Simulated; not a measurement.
# SrTiSe3: complex band structure, part 2 of 2

Aim: relax a made-up compound, SrTiSe3, and see how good a tunnel barrier it would be. It is built by putting Ti for Hf, Se for O in the SrHfO3 structure of space group Imma, with the volume rescaled by atomic radii. The parent structure comes from the Materials Project.

r2SCAN DFT, plane waves, PAW files (the session's first sound run).

So far, gap on the k-mesh (eV): step 3 (the bulk crystal and its band edges) 0.143.

The structure was built from a prototype and need not be the compound's stable phase.

**5. Decay over the two-dimensional zone (continued)**

Slowest decay constant (1/Å; 0 where a channel is open) over k1 and k2. At 0.0700 eV from the Fermi level.

Values, 8 rows by 8 columns:
```
0.119 0.069 0.127 0.205 0.197 0.205 0.127 0.069
0.169 0.119 0.079 0.135 0.147 0.135 0.079 0.119
0.198 0.167 0.134 0.113 0.074 0.113 0.134 0.167
0.160 0.162 0.143 0.099 0.062 0.099 0.143 0.162
0.198 0.167 0.134 0.113 0.074 0.113 0.134 0.167
0.169 0.119 0.079 0.135 0.147 0.135 0.079 0.119
0.119 0.069 0.127 0.205 0.197 0.205 0.127 0.069
0.068 0.122 0.185 0.216 0.205 0.216 0.185 0.122
```
Columns: k1 (b1) from -0.5 to 0.375; rows upwards: k2 (b2) from -0.5 to 0.375.

The least value on the mesh is 0.0616 Å⁻¹ at +0.07 eV. At that energy the listed points give about 0.0562 Å⁻¹ by interpolation, so the mesh holds no clearly slower state.

**6. Band edges at another level, cutoff 1230 eV**

This step: r2SCAN DFT, plane waves, JTH PAW files.

The edges again with JTH files, at the same atoms. Against that run the cutoff is 1230 eV against 500.

File input.yaml:

```yaml
crystal:
  lattice:
    - [-3.5067467752, 4.9198783127, 3.5909536111]
    - [3.5067467752, -4.9198783127, 3.5909536111]
    - [3.5067467752, 4.9198783127, -3.5909536111]
  atoms:
    - { symbol: Sr, position: [0.2364384163, 0.4864384163, 0.75] }
    - { symbol: Sr, position: [0.7635615837, 0.5135615837, 0.25] }
    - { symbol: Ti, position: [0.0, 0.0, 0.0] }
    - { symbol: Ti, position: [0.5, 0.0, 0.5] }
    - { symbol: Se, position: [0.7995183584, 0.5, 0.7995183584] }
    - { symbol: Se, position: [0.2004816416, 0.0, 0.7004816416] }
    - { symbol: Se, position: [0.2004816416, 0.5, 0.2004816416] }
    - { symbol: Se, position: [0.7995183584, 0.0, 0.2995183584] }
    - { symbol: Se, position: [0.6596965058, 0.9096965058, 0.75] }
    - { symbol: Se, position: [0.3403034942, 0.0903034942, 0.25] }
kpoints:
  mp_grid: { grid: [6, 6, 6] }
  band_path: { path: [VBM, CBM], npoints: 30 }
scf:
  occupations: { method: fixed }
hamiltonian:
  xc: r2scan
  pseudopotentials: { kind: paw, source: jth }
output:
  eigenvalues: true
```

Run with:

```sh
$ dft run input.yaml --threads 2 --pin off --max-ram 4096MiB --backend cpu --events-out ev --progress --plain --runs-dir out
```

The job ended after 6.5 min (2 threads of Arm Neoverse V2, shared host; peak memory 3.7 GiB).

This step gave:

* free energy: -27637.1803 eV
* Fermi energy: 7.292 eV
* gap on the k-mesh: 0.1322 eV
* gap on path: 0.1322 eV, by band count; negative where bands overlap
* direct gap on path: 0.1322 eV

Levels at VBM (eV): -5.52, -4.03, -4.01, -3.94, -3.90, -3.64, -3.62, -3.40, -3.36, -1.90, -1.16, -1.01, -0.87, -0.87, -0.50, -0.43, -0.09, 0.00, 0.13, 0.14, 0.50, 0.83, 1.16, 1.56, 1.70, 1.80, 3.34, 3.99.

The searched edges give 0.132 eV, as on the mesh.

**7. Complex bands at another level**

This step: r2SCAN DFT, plane waves, JTH PAW files; complex bands by layer matching along the plane's normal.

The complex bands at that level, over its own gap, at (0, 0) and (0.5, 0).

File input.yaml:

```yaml
crystal:
  lattice:
    - [7.181907222, 0.0, 0.0]
    - [0.0, 7.01349355, 0.0]
    - [3.590953611, 3.506746775, 4.919878313]
  atoms:
    - { symbol: Sr, position: [0.7364384163, 0.25, 0.5] }
    - { symbol: Sr, position: [0.2635615837, 0.75, 0.5] }
    - { symbol: Ti, position: [0.0, 0.0, 0.0] }
    - { symbol: Ti, position: [0.5, 0.5, 0.0] }
    - { symbol: Se, position: [0.7004816416, 0.7004816416, 0.0990367168] }
    - { symbol: Se, position: [0.2995183584, 0.7995183584, 0.9009632832] }
    - { symbol: Se, position: [0.2995183584, 0.2995183584, 0.9009632832] }
    - { symbol: Se, position: [0.7004816416, 0.2004816416, 0.0990367168] }
    - { symbol: Se, position: [0.1596965058, 0.25, 0.5] }
    - { symbol: Se, position: [0.8403034942, 0.75, 0.5] }
kpoints:
  mp_grid: { grid: [6, 6, 6] }
scf:
  occupations: { method: fixed }
hamiltonian:
  xc: r2scan
  pseudopotentials: { kind: paw, source: jth }
output:
  eigenvalues: true
  transmission:
    leads: [[0, 0]]
    kpoints: [[0.0, 0.0], [0.5, 0.0]]
    e_range: [-1.0, 1.13]
    de: 0.05
```

Wall time 0.91 s (2 threads); peak memory 0.36 GiB.

The program refused the input before any cycle.

The program's message: “Error: memory limit exceeded: the `transmission` phase of `transmission` needs 13.97 GiB against the run's memory maximum of 4.00 GiB; largest carriers: transmission 10.75 GiB, source scf tables 2.90 …”

**8. A repeat with changed settings**

This step: r2SCAN DFT, plane waves, PAW files; complex bands by layer matching along the plane's normal; changed: kpoints.mp_grid.grid = [2, 2, 2], total_charge = 1.

This run repeats an earlier one, its twin (the complex run, plane (010)), with two settings changed (kpoints.mp_grid.grid, total_charge; files written aside). It is meant to test whether the SCF mesh is converged and what a charged cell does. Where the input is shown as a difference, that is against the step before, not the twin.

input.yaml, as its differences from that of step 7:

```diff
@@ -17,3 +17,3 @@
 kpoints:
-  mp_grid: { grid: [6, 6, 6] }
+  mp_grid: { grid: [2, 2, 2] }
 scf:
@@ -22,3 +22,2 @@
   xc: r2scan
-  pseudopotentials: { kind: paw, source: jth }
 output:
@@ -28,3 +27,4 @@
     kpoints: [[0.0, 0.0], [0.5, 0.0]]
-    e_range: [-1.0, 1.13]
+    e_range: [-1.0, 1.14]
     de: 0.05
+total_charge: 1
```

It took 0.14 s on 2 threads; peak memory 0.078 GiB.

The input was rejected at the start.

The program's message: “Error: inconsistent input (scf.occupations.method, magnetization): a σ = 0 step fill (method: fixed, or a smearing width below the step floor) cannot realise an odd electron count (139) without a lock …”

**9. Outcome**

- band gap: 0.143 eV
- least decay constant at mid-gap, normal to (010): 0.0615 Å⁻¹
- least decay constant on a mesh, normal to (010): 0.0616 Å⁻¹

With r2SCAN, the slowest decay at the wavevectors tried is κ = 0.0615 Å⁻¹, normal to (010). Through such a film the transmission near mid-gap falls as exp(−2κd), a factor of ten every 19 Å. A free electron under a barrier of half the gap would need a mass of 0.20 mₑ to decay at this rate. The compound is made up by substitution; its stability against other phases and against distortions of the cell's symmetry was not tested. r2SCAN still narrows gaps, if less than LDA and GGA do, so real decay constants are likely larger.

[Logs are printed without paths, hosts, clocks, repeated set-up lines and the standing remarks that a program may print on its own settings, such as how far it seeks lower states.]

[Hosts, paths, dates, database ids (printed as entryN), source tags and the programs' standing remarks are cut or masked in the printed files.]

[New means built here by substitution; the compound itself may be known and measured.]
